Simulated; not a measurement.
# TeWSe monolayer, Janus: modes against biaxial strain in the plane of the sheet, part 2 of 3

Aim: how do the optical modes of TeWSe monolayer, Janus shift and split under this strain?

DFT PBEsol, scalar-relativistic, plane waves, PAW; PAW set soft_1.

So far: The starting structure; A rough relaxation first; Bringing the structure to rest.

## 4. Tight relaxation

Phonons need small forces and stress, so the relaxation is finished with tight tolerances on 9×9×1 k points.

File input.yaml:

```yaml
crystal:
  lattice:
    - [3.3813300381, 0.0, 0.0]
    - [-1.690665019, 2.9283177116, 0.0]
    - [0.0, 0.0, 30.4]
  atoms:
    - { symbol: W, position: [0.3333333333, 0.6666666667, 0.3305881392] }
    - { symbol: Se, position: [0.6666666667, 0.3333333333, 0.3838372219] }
    - { symbol: Te, position: [0.6666666667, 0.3333333333, 0.2691272704] }
  periodic: [true, true, false]
kpoints:
  mp_grid: { grid: [9, 9, 1] }
hamiltonian:
  xc: pbesol
  pseudopotentials: { kind: paw, paw: { folder: soft_1 }, xc_functional: pbe }
scf:
  occupations: { method: fixed }
output:
  forces: true
  stress: true
  eigenvalues: true
  write_density: true
  write_potential: true
  elf: true
  volumetric_format: npy
relax:
  adjacent_minimum: "off"
  f_tol: 0.001
  max_steps: 60
  cell: { stress_2d_tol: 0.002 }
```

Run with:

```bash
$ dft run input.yaml --threads 4 --pin off --max-ram 16384MiB --backend cpu --events-out ev --progress --plain --runs-dir out
```

Numbers of over 12 decimals in the logs are rounded to 6 here.

What it wrote:

```text
[...]
Crystal: 3 atoms, lattice volume = 301.009 Å³
Basis set: ecut = 420 eV, 5921 PW (Γ), exchange–correlation on 48×48×432 points (8 copies of the dense FFT grid, shifted against one another)
Bands: 28, of which v1, the nominal top of the filled ones, is band 23 counted from 1 (22 counted from 0)
Symmetry: 6 space group operations
[...]
k-points: 12 of 81 (time reversal used)
[...]
--- Relaxed structure (1 steps of the walk, 1 accepted, 1 SCFs on fresh bases) ---
[...]
cell:  # Å, volume = 301.0089 Å³
    - [3.381330, -2.8867519715933246e-11, 0.0]
    - [-1.690665, 2.928318, 0.0]
    - [0.0, 0.0, 30.4]
  atoms:
    - { symbol: W, position: [0.333333, 0.666667, 0.330588] }
    - { symbol: Se, position: [0.666667, 0.333333, 0.3838372219] }
    - { symbol: Te, position: [0.666667, 0.333333, 0.2691272704] }
[key lines of the parts left out:]
SCF converged after 9 iterations
Free energy (F): -22584.276771 eV
Fermi energy:    -4.995225 eV
P = ½ c Tr σ = 0.0011 N/m
```

Run time: 8.3 s. Hardware: 4 threads of Arm Neoverse V1, shared host; peak memory 0.63 GiB.

Little changed from the start: no atom moved by 0.005 Å and no cell edge by 0.1 %.

ELF in the ac plane at fractional y = 0.333, with atoms of Se and Te within 0.2 Å of it. It is the smooth field of the valence electrons, not physical close to the nuclei.

Ten even steps from '_' (0.00) to '@' (0.78), each cell a mean:
```
__________________________________
__________________________________
__________________________________
__________________________________
__________________________________
__________________________________
__________________________________
__________________________________
__________________________________
__________________________________
__________________________________
__________________________________
__________________............____
--..______..==**%%@@@@@@@@@@%%##++
%%==::..::**%%@@@@%%**++++##@@@@@@
==--::::----++********++++******++
==--::::----==++++====--====++++++
##++----==**##**==::........--++**
++::..__..--**%%@@@@@@@@@@@@@@@@%%
______________..::--======----::..
__________________________________
__________________________________
__________________________________
__________________________________
```
Columns run along a (3.4 Å), rows up along c (30.4 Å). Atoms in or near the plane, at fractional coordinates: Se at (0.67, 0.38), Te at (0.67, 0.27).

Valence density in the ac plane at fractional y = 0.333, with atoms of Se and Te within 0.2 Å of it. It is the smooth field of the valence electrons, not physical close to the nuclei.

Values in e/Å³, 24 rows by 14 columns, each cell a mean:
```
 0  0  0  0  0  0  0  0  0  0  0  0  0  0
 0  0  0  0  0  0  0  0  0  0  0  0  0  0
 0  0  0  0  0  0  0  0  0  0  0  0  0  0
 0  0  0  0  0  0  0  0  0  0  0  0  0  0
 0  0  0  0  0  0  0  0  0  0  0  0  0  0
 0  0  0  0  0  0  0  0  0  0  0  0  0  0
 0  0  0  0  0  0  0  0  0  0  0  0  0  0
 0  0  0  0  0  0  0  0  0  0  0  0  0  0
 0  0  0  0  0  0  0  0  0  0  0  0  0  0
 0  0  0  0  0  0  0  0  0  0  0  0  0  0
 0  0  0  0  0  0  0  0  0  0  0  0  0  0
 0  0  0  0  0  0  0  0  0  0  0  0  0  0
 0  0  0  0  0  0  0  0  0  0  0  0  0  0
 0  0  0  0  0  0  0  0  0  0  0  0  0  0
 0  0  0  0  0  0  1  2 10 22 17  5  1  1
 0  0  0  0  0  0  0  1  1  1  1  1  1  0
 0  0  0  0  0  0  0  0  1  1  1  1  0  0
 0  0  0  0  0  1  1  3  7 11 10  5  2  1
 0  0  0  0  0  0  0  0  0  0  0  0  0  0
 0  0  0  0  0  0  0  0  0  0  0  0  0  0
 0  0  0  0  0  0  0  0  0  0  0  0  0  0
 0  0  0  0  0  0  0  0  0  0  0  0  0  0
 0  0  0  0  0  0  0  0  0  0  0  0  0  0
 0  0  0  0  0  0  0  0  0  0  0  0  0  0
```
Columns run along a (3.4 Å), rows up along c (30.4 Å). Atoms in or near the plane, at fractional coordinates: Se at (0.67, 0.38), Te at (0.67, 0.27).

Electrostatic potential energy in the ac plane at fractional y = 0.333, with atoms of Se and Te within 0.2 Å of it. With pseudopotentials it is smooth inside the atoms' cores, unlike the true potential.

Ten even steps from '0' (-23 eV) to '9' (0 eV), each cell a mean:
```
99999999999999999
99999999999999999
99999999999999999
99999999999999999
99999999999999999
99999999999999999
99999999999999999
99999999999999999
99999999999999999
99999999999999999
99999999999999999
99999999999999999
99999999999999999
99999999988888999
78998862125665114
65444565444444456
55444555544444556
57887630005664000
89999988765555678
99999999999999999
99999999999999999
99999999999999999
99999999999999999
99999999999999999
```
Columns run along a (3.4 Å; values clipped at the 3rd and 97th percentile), rows up along c (30.4 Å). Atoms in or near the plane, at fractional coordinates: Se at (0.67, 0.38), Te at (0.67, 0.27).

The largest force component left is 0.61 meV/Å, within the tolerances set.

## 5. Modes at rest

The force constants come from the linear response of the density to a displacement.

The modes at rest are the reference of the series.

input.yaml: that of step 4 with these lines changed.

```diff
@@ -18,13 +18,4 @@
 output:
-  forces: true
-  stress: true
   eigenvalues: true
-  write_density: true
-  write_potential: true
-  elf: true
-  volumetric_format: npy
-relax:
-  adjacent_minimum: "off"
-  f_tol: 0.001
-  max_steps: 60
-  cell: { stress_2d_tol: 0.002 }
+phonons:
+  method: dfpt
```

What it wrote:

```text
[...]
Crystal: 3 atoms, lattice volume = 301.009 Å³
Basis set: ecut = 420 eV, 5921 PW (Γ), exchange–correlation on 48×48×432 points (8 copies of the dense FFT grid, shifted against one another)
Bands: 28, of which v1, the nominal top of the filled ones, is band 23 counted from 1 (22 counted from 0)
Symmetry: 6 space group operations
k-points: 25 of 81 (irreducible under 2 space group operations, time reversal used)
[...]
SCF iter   1: F=—  HF=-22584.728195 eV  |F-HF|=—  |Δ(HF+E_count)|=         —  Δρ=1.49e-2  dr2=2.51e0  ethr=3.10e-3  ⟨swp⟩=7.4  Hψ=3509  notcnv=0  defer=74
[...]
SCF iter  13: F=-22584.276771 eV  HF=-22584.276771 eV  |F-HF|=1.06e-10  |Δ(HF+E_count)|=  3.46e-10  Δρ=6.39e-8  dr2=9.48e-11  ethr=1.00e-12  ⟨swp⟩=8.6  Hψ=4310  notcnv=0
SCF 1 converged in 13 iterations: F = -22584.276771 eV  dr2 = 9.48e-11
[...]
DFPT response loops at Γ: preconditioner auto → none (the input reference at scf.mixing.eps_inf says where Resta's filter doesn't serve); β = 0.50; Broyden in place of MSR1
SCF converged after 13 iterations
Free energy (F): -22584.276771 eV
[...]
Internal energy: -22584.276771 eV  (E = F + TS)
E sigma→0 (E₀):  -22584.276771 eV
Fermi energy:    -4.995228 eV
[...]
--- Band table (eV; the first three rows and the last of 25) ---
  k-point 0: bands = [... 19 lower, -7.1710, -5.7773, -5.7773, -5.2573, -1.9887 (-1.9887°), -1.9887 (-1.9887°), -1.1522, -1.1522, ... 1 higher]
  k-point 1: bands = [... 19 lower, -7.0702, -6.0116, -5.9850, -5.2701, -2.4288, -2.0638 (-2.0638°), -1.9537 (-1.9537°), -1.2673, ... 1 higher]
  k-point 2: bands = [... 19 lower, -7.0789, -6.4984, -6.1014, -5.6475, -3.1485, -2.3652, -2.2918, -1.0141, ... 1 higher]
  k-point 24: bands = [... 19 lower, -8.2402, -7.6112, -6.5302, -5.4458, -3.3725, -2.5287, -2.2162, -0.7717, ... 1 higher]
  ° read free of the cell's end (the report's vacuum.weakly_bound_levels)
--- Phonons (Γ-DFPT): 6 representative perturbations + reference, on 25 of 81 k-points (Σ response iterations 26) ---
  k mesh reduced under 2 symmetry operations, with k and −k counted as one. Each operation leaves every solved perturbation unchanged. A smaller set is not used because it would not reduce the number of displacements times k-points to solve
  ASR residual: 1.027e-4 → 0.000e0 eV/Å²; symmetrization residual: 3.876e-5 eV/Å²
  ASR residual per site (eV/Å²): 7.46e-5 1.03e-4 1.84e-5
  Γ frequencies (cm⁻¹): 0.00 0.00 0.00 139.98 139.98 202.64 226.24 226.24 283.08
  non-analytic LO–TO correction: not included (Born effective charges unavailable; polar crystals: no LO–TO splitting at Γ)
```

Wall time 46 s (4 threads); peak memory 1.2 GiB; 2.9 min of CPU time.

Numbers from this step:

| Quantity | Value |
| --- | --- |
| sum-rule residual before enforcement | 1.03e-4 eV/Å² |
| point group | 3m |
| highest optical mode at the zone centre (no LO-TO term) | 283.1 cm⁻¹ |
| lowest optical zone-centre mode | 140.0 cm⁻¹ |

Without the LO-TO term. Patterns of degenerate modes are one choice out of their space. The modes at Γ (shares of kinetic energy by element, %):

| mode | frequency (cm⁻¹) | symmetry | W % | Se % | Te % |
| --- | --- | --- | --- | --- | --- |
| 1 | 0.0 | acoustic | 47 | 20 | 33 |
| 2 | 0.0 | acoustic | 47 | 20 | 33 |
| 3 | 0.0 | acoustic | 47 | 20 | 33 |
| 4 | 140.0 | E | 7 | 34 | 59 |
| 5 | 140.0 | E | 7 | 34 | 59 |
| 6 | 202.6 | A1 | 9 | 29 | 62 |
| 7 | 226.2 | E | 46 | 46 | 8 |
| 8 | 226.2 | E | 46 | 46 | 8 |
| 9 | 283.1 | A1 | 44 | 51 | 6 |

Displacements in mode 5 (140.0 cm⁻¹), the largest set to 1:
```
W1  -0.28  0.00  0.00
Se2 -0.96  0.00  0.00
Te3  1.00  0.00  0.00
```

Displacements in mode 9 (283.1 cm⁻¹), the largest set to 1:
```
W1   0.00  0.00 -0.61
Se2  0.00  0.00  1.00
Te3  0.00  0.00  0.26
```

Before it was imposed, the acoustic sum rule was missed by 1.0e-4 eV/Å². Small misses are needed for a sound result but don't prove that mesh and cutoff are converged. The lowest optical mode is real, 140 cm⁻¹.

## 6. Relaxation of a member: biaxial strain of +5 % in the plane of the sheet

The cell takes a biaxial strain of +5 % in the plane of the sheet. The cell is held, and the atoms relax in it.

input.yaml, the sections that differ from step 5:

```yaml
crystal:
  lattice:
    - [3.55039654, 0.0, 0.0]
    - [-1.77519827, 3.0747335972, 0.0]
    - [0.0, 0.0, 30.4]
  atoms:
    - { symbol: W, position: [0.3333333333, 0.6666666667, 0.330516065] }
    - { symbol: Se, position: [0.6666666667, 0.3333333333, 0.3821706253] }
    - { symbol: Te, position: [0.6666666667, 0.3333333333, 0.2708659413] }
  periodic: [true, true, false]
scf:
  occupations: { method: gaussian, width: 0.02 }
output:
  forces: true
  stress: true
  eigenvalues: true
relax:
  adjacent_minimum: "off"
  f_tol: 0.001
  max_steps: 60
# kpoints, hamiltonian: as in step 5
# phonons: removed
```

What it wrote:

```text
[...]
--- Relaxed structure (5 steps of the walk, 4 accepted, 0 SCFs on fresh bases) ---
  F+E_penalty+E_count = -22584.09388356 eV   max|allowed force component| = 5.654e-4 eV/Å
  cell:  # Å, volume = 331.8623 Å³
    - [3.550397, 0.0, 0.0]
    - [-1.775198, 3.074734, 0.0]
    - [0.0, 0.0, 30.4]
  atoms:
    - { symbol: W, position: [0.333333, 0.666667, 0.330500] }
    - { symbol: Se, position: [0.666667, 0.333333, 0.381783] }
    - { symbol: Te, position: [0.666667, 0.333333, 0.271269] }
[key lines of the parts left out:]
SCF converged after 4 iterations
Free energy (F): -22584.093884 eV
Fermi energy:    -4.589764 eV
P = ½ c Tr σ = -5.3707 N/m
```

Elapsed: 17 s, on 4 threads; peak memory 0.66 GiB; 64 s of CPU time.

Relaxation path:

| step | energy less that of the first step (eV) | largest force component (eV/Å) |
| --- | --- | --- |
| 1 | 0.0000 | 0.1918 |
| 2 | 0.0123 | 0.5792 |
| 3 | -0.0023 | 0.0081 |
| 4 | -0.0023 | 0.0006 |
| 5 | -0.0023 | 0.0006 |

Relaxation step 2 was tried and not accepted.

The run keeps the 6 symmetry operations that it works with, so distortions that break them were not tested.

The atoms that moved most (Å):

| atom | dx | dy | dz | length |
| --- | --- | --- | --- | --- |
| Te3 | 0.000 | 0.000 | 0.012 | 0.012 |
| Se2 | 0.000 | 0.000 | -0.012 | 0.012 |

The relaxed structure:

```xyz
3
Lattice="3.5504 0.0000 0.0000 -1.7752 3.0747 0.0000 0.0000 0.0000 30.4000" Properties=species:S:1:pos:R:3
W     0.0000    2.0498   10.0472
Se    1.7752    1.0249   11.6062
Te    1.7752    1.0249    8.2466
```

Numbers from this step:

```yaml
gap_on_the_k_mesh: 0.7493 eV
area_per_atom: 3.639 Å²
```

The largest force component left is 0.57 meV/Å.

## 7. Zone-centre modes of the member: biaxial strain of +5 % in the plane of the sheet

The zone-centre modes follow for biaxial strain of +5 % in the plane of the sheet.

input.yaml, the sections that differ from step 6:

```yaml
crystal:
  lattice:
    - [3.55039654, 0.0, 0.0]
    - [-1.77519827, 3.0747335972, 0.0]
    - [0.0, 0.0, 30.4]
  atoms:
    - { symbol: W, position: [0.3333333333, 0.6666666667, 0.3305004435] }
    - { symbol: Se, position: [0.6666666667, 0.3333333333, 0.3817831955] }
    - { symbol: Te, position: [0.6666666667, 0.3333333333, 0.2712689925] }
  periodic: [true, true, false]
scf:
  occupations: { method: fixed }
output:
  eigenvalues: true
phonons:
  method: dfpt
# kpoints, hamiltonian: as in step 6
# relax: removed
```

What it wrote:

```text
[...]
Crystal: 3 atoms, lattice volume = 331.862 Å³
Basis set: ecut = 420 eV, 6383 PW (Γ), exchange–correlation on 48×48×432 points (8 copies of the dense FFT grid, shifted against one another)
Bands: 28, of which v1, the nominal top of the filled ones, is band 23 counted from 1 (22 counted from 0)
Symmetry: 6 space group operations
k-points: 25 of 81 (irreducible under 2 space group operations, time reversal used)
[...]
SCF iter   1: F=—  HF=-22584.431425 eV  |F-HF|=—  |Δ(HF+E_count)|=         —  Δρ=1.43e-2  dr2=1.58e0  ethr=3.10e-3  ⟨swp⟩=7.6  Hψ=3392  notcnv=0  defer=67
[...]
SCF iter  12: F=-22584.093884 eV  HF=-22584.093884 eV  |F-HF|=4.07e-10  |Δ(HF+E_count)|=   3.04e-9  Δρ=1.11e-7  dr2=5.30e-11  ethr=1.00e-12  ⟨swp⟩=25.4  Hψ=8326  notcnv=0
SCF 1 converged in 12 iterations: F = -22584.093884 eV  dr2 = 5.30e-11
[...]
SCF converged after 12 iterations
Free energy (F): -22584.093884 eV
[...]
Internal energy: -22584.093884 eV  (E = F + TS)
E sigma→0 (E₀):  -22584.093884 eV
Fermi energy:    -4.964238 eV
[...]
--- Band table (eV; the first three rows and the last of 25) ---
  k-point 0: bands = [... 19 lower, -6.8518, -6.2856, -6.2856, -4.9642, -2.4853, -2.4853, -1.8323, -1.8323, ... 1 higher]
  k-point 1: bands = [... 19 lower, -7.1425, -6.4742, -6.2401, -5.0896, -2.7863, -2.5223, -2.4164, -1.9251, ... 1 higher]
  k-point 2: bands = [... 19 lower, -7.4937, -6.6595, -6.3780, -5.5740, -3.2163, -2.8155, -2.6661, -1.5758, ... 1 higher]
  k-point 24: bands = [... 19 lower, -8.1249, -7.7008, -6.4454, -5.6752, -3.4242, -3.2847, -2.4573, -1.1380, ... 1 higher]
[...]
ASR residual: 2.009e-4 → 0.000e0 eV/Å²; symmetrization residual: 1.759e-5 eV/Å²
  ASR residual per site (eV/Å²): 2.49e-5 1.00e-4 2.01e-4
  Γ frequencies (cm⁻¹): 0.00 0.00 0.00 136.29 136.29 201.62 213.86 213.86 267.54
[...]
```

Elapsed: 53 s, on 4 threads; peak memory 1.3 GiB.

This step gave:

```yaml
sum_rule_residual_before_enforcement: 2.01e-4 eV/Å²
highest_optical_mode_at_the_zone_centre_no_lo_to_term: 267.5 cm⁻¹
lowest_optical_zone_centre_mode: 136.3 cm⁻¹
```

Without the LO-TO term. Patterns of degenerate modes are one choice out of their space. Modes at Γ, with each element's share of the kinetic energy:

| mode | frequency (cm⁻¹) | symmetry | W % | Se % | Te % |
| --- | --- | --- | --- | --- | --- |
| 1 | 0.0 | acoustic | 47 | 20 | 33 |
| 2 | 0.0 | acoustic | 47 | 20 | 33 |
| 3 | 0.0 | acoustic | 47 | 20 | 33 |
| 4 | 136.3 | E | 6 | 36 | 58 |
| 5 | 136.3 | E | 6 | 36 | 58 |
| 6 | 201.6 | A1 | 9 | 29 | 62 |
| 7 | 213.9 | E | 47 | 44 | 9 |
| 8 | 213.9 | E | 47 | 44 | 9 |
| 9 | 267.5 | A1 | 44 | 51 | 5 |

The lowest optical mode is real, 136 cm⁻¹, and the highest lies at 267.5 cm⁻¹.

Between step 5 and this run (strain 5 %) the value for the highest optical mode at the zone centre (no LO-TO term) moves from 283 cm⁻¹ to 268 cm⁻¹ (-5 %).

## 8. Relaxation of a member: biaxial strain of -3 % in the plane of the sheet

The cell takes a biaxial strain of -3 % in the plane of the sheet. The cell is held, and the atoms relax in it.

input.yaml, the sections that differ from step 7:

```yaml
crystal:
  lattice:
    - [3.279890137, 0.0, 0.0]
    - [-1.6399450685, 2.8404681803, 0.0]
    - [0.0, 0.0, 30.4]
  atoms:
    - { symbol: W, position: [0.3333333333, 0.6666666667, 0.3306290608] }
    - { symbol: Se, position: [0.6666666667, 0.3333333333, 0.3847300803] }
    - { symbol: Te, position: [0.6666666667, 0.3333333333, 0.2681934903] }
  periodic: [true, true, false]
scf:
  occupations: { method: gaussian, width: 0.02 }
output:
  forces: true
  stress: true
  eigenvalues: true
relax:
  adjacent_minimum: "off"
  f_tol: 0.001
  max_steps: 60
# kpoints, hamiltonian: as in step 7
# phonons: removed
```

What it wrote:

```text
[...]
Crystal: 3 atoms, lattice volume = 283.219 Å³
Basis set: ecut = 420 eV, 5681 PW (Γ), exchange–correlation on 48×48×432 points (8 copies of the dense FFT grid, shifted against one another)
Bands: 28, of which v1, the nominal top of the filled ones, is band 23 counted from 1 (22 counted from 0)
Symmetry: 6 space group operations
[...]
--- Relaxed structure (5 steps of the walk, 4 accepted, 0 SCFs on fresh bases) ---
  F+E_penalty+E_count = -22584.19825635 eV   max|allowed force component| = 7.609e-6 eV/Å
  cell:  # Å, volume = 283.2193 Å³
    - [3.279890, 0.0, 0.0]
    - [-1.639945, 2.840468, 0.0]
    - [0.0, 0.0, 30.4]
  atoms:
    - { symbol: W, position: [0.333333, 0.666667, 0.330650] }
    - { symbol: Se, position: [0.666667, 0.333333, 0.385188] }
    - { symbol: Te, position: [0.666667, 0.333333, 0.267714] }
[key lines of the parts left out:]
SCF converged after 5 iterations
Free energy (F): -22584.198256 eV
Fermi energy:    -4.181866 eV
P = ½ c Tr σ = 4.5294 N/m
```

Wall time 16 s (4 threads); peak memory 0.63 GiB.

(Part 2 of 3 ends here.)

[Logs are printed without paths, hosts, clocks, repeated set-up lines and the standing remarks that a program may print on its own settings, such as how far it seeks lower states.]

[Hosts, paths, dates, database ids (printed as entryN), source tags and the programs' standing remarks are cut or masked in the printed files.]
